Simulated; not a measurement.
Records of electronic-structure calculations.

```xyz
4
Lattice="4.238 0.000 0.000 -2.119 3.670 0.000 0.000 0.000 42.584" Properties=species:S:1:pos:R:3 subject="The honeycomb SnTe bilayer (AB) between two gates" method="plane-wave DFT, PBE-D3(BJ), built-in PAW (and 1 further level or step)" program="unnamed code" settings_of_one_run="cutoff 420 eV, 42×42×1 k-mesh, Fermi-Dirac occupations, smearing width 0.05 eV, 2 layers, stack honeycomb SnTe bilayer (AB), gates two, opposite, displacement field 0, PAW set soft 2, distance from the layer to a gate 6 Å" cost="8 runs, 24 min in all on 4 threads of Arm Neoverse V1, shared host (the runs of this entry)" notes="The program’s warnings: xc potential rough in thin density. Spin-orbit coupling is left out, which matters for the bands of elements this heavy." gap_with_uncharged_gates="0.451 eV" electrostatic_distance_between_the_gates="9.43 Å" geometric_distance_between_the_gates="18.1 Å" gap_at_4p34_v_nm="0.521 eV"
Te    2.119    1.223   18.250
Sn    0.000    2.447   19.899
Te    0.000    0.000   22.673
Sn    2.119    1.223   24.334
```

[Logs are printed without paths, hosts, clocks, repeated set-up lines and the standing remarks that a program may print on its own settings, such as how far it seeks lower states.]

[Hosts, paths, dates, database ids (printed as entryN), source tags and the programs' standing remarks are cut or masked in the printed files.]

[Maps of the electrostatic potential energy from the program leave out the sawtooth potential of an applied field or a dipole correction, so their vacuum need not be flat; planar profiles and work functions include it.]
